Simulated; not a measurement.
Computed results, one entry a study.

**4-layer 1T-SnBrI (AA) in a perpendicular field**

The cell holds 12 atoms: 4 I, 4 Sn and 4 Br. Its edges and angles: a = 4.393 Å, b = 4.393 Å, c = 41.520 Å, α = 90.0°, β = 90.0°, γ = 120.0°. Regions: layer 1: 1T-SnBrI, 3 atoms (1 I, 1 Sn and 1 Br); layer 2: 1T-SnBrI, 3 atoms (1 I, 1 Sn and 1 Br); layer 3: 1T-SnBrI, 3 atoms (1 I, 1 Sn and 1 Br); layer 4: 1T-SnBrI, 3 atoms (1 I, 1 Sn and 1 Br). Vacuum lies along c.

* method: plane-wave DFT, PBE-D3(BJ), built-in PAW (and 2 further levels or steps)
* program: unnamed code
* settings of one run: cutoff 420 eV, 12×12×1 k-mesh, smearing width 0.05 eV, 4 layers, stack 4-layer 1T-SnBrI (AA), PAW set soft 2
* cost: 11 runs, 43 min in all on 4 threads of Arm Neoverse V1, shared host (the runs of this entry)
* notes: The program’s warnings: xc potential rough in thin density. Semilocal functionals give gaps that are too small, and excitons are not included. Spin-orbit coupling is left out, which matters for the bands of elements this heavy.
* gap without field: 1.44 eV
* ionisation energy, upper face: 6.33 eV
* electron affinity, upper face: 4.89 eV
* step between the vacuum levels: 1.10 eV
* equivalent conductor thickness, atoms held: 21.1 Å
* equivalent conductor thickness, atoms relaxed: 22.1 Å

The induced dipole equals that of a perfect conductor 21.12 Å thick, while the outer atoms lie 23.52 Å apart; an out-of-plane ε follows only once a thickness t is chosen, by 1 − 1/ε = 21.12 Å / t. The two faces differ: the vacuum level above lies 1.10 eV higher than the one below.

[Hosts, paths, dates, database ids (printed as entryN), source tags and the programs' standing remarks are cut or masked in the printed files.]

[Maps of the electrostatic potential energy from the program leave out the sawtooth potential of an applied field or a dipole correction, so their vacuum need not be flat; planar profiles and work functions include it.]
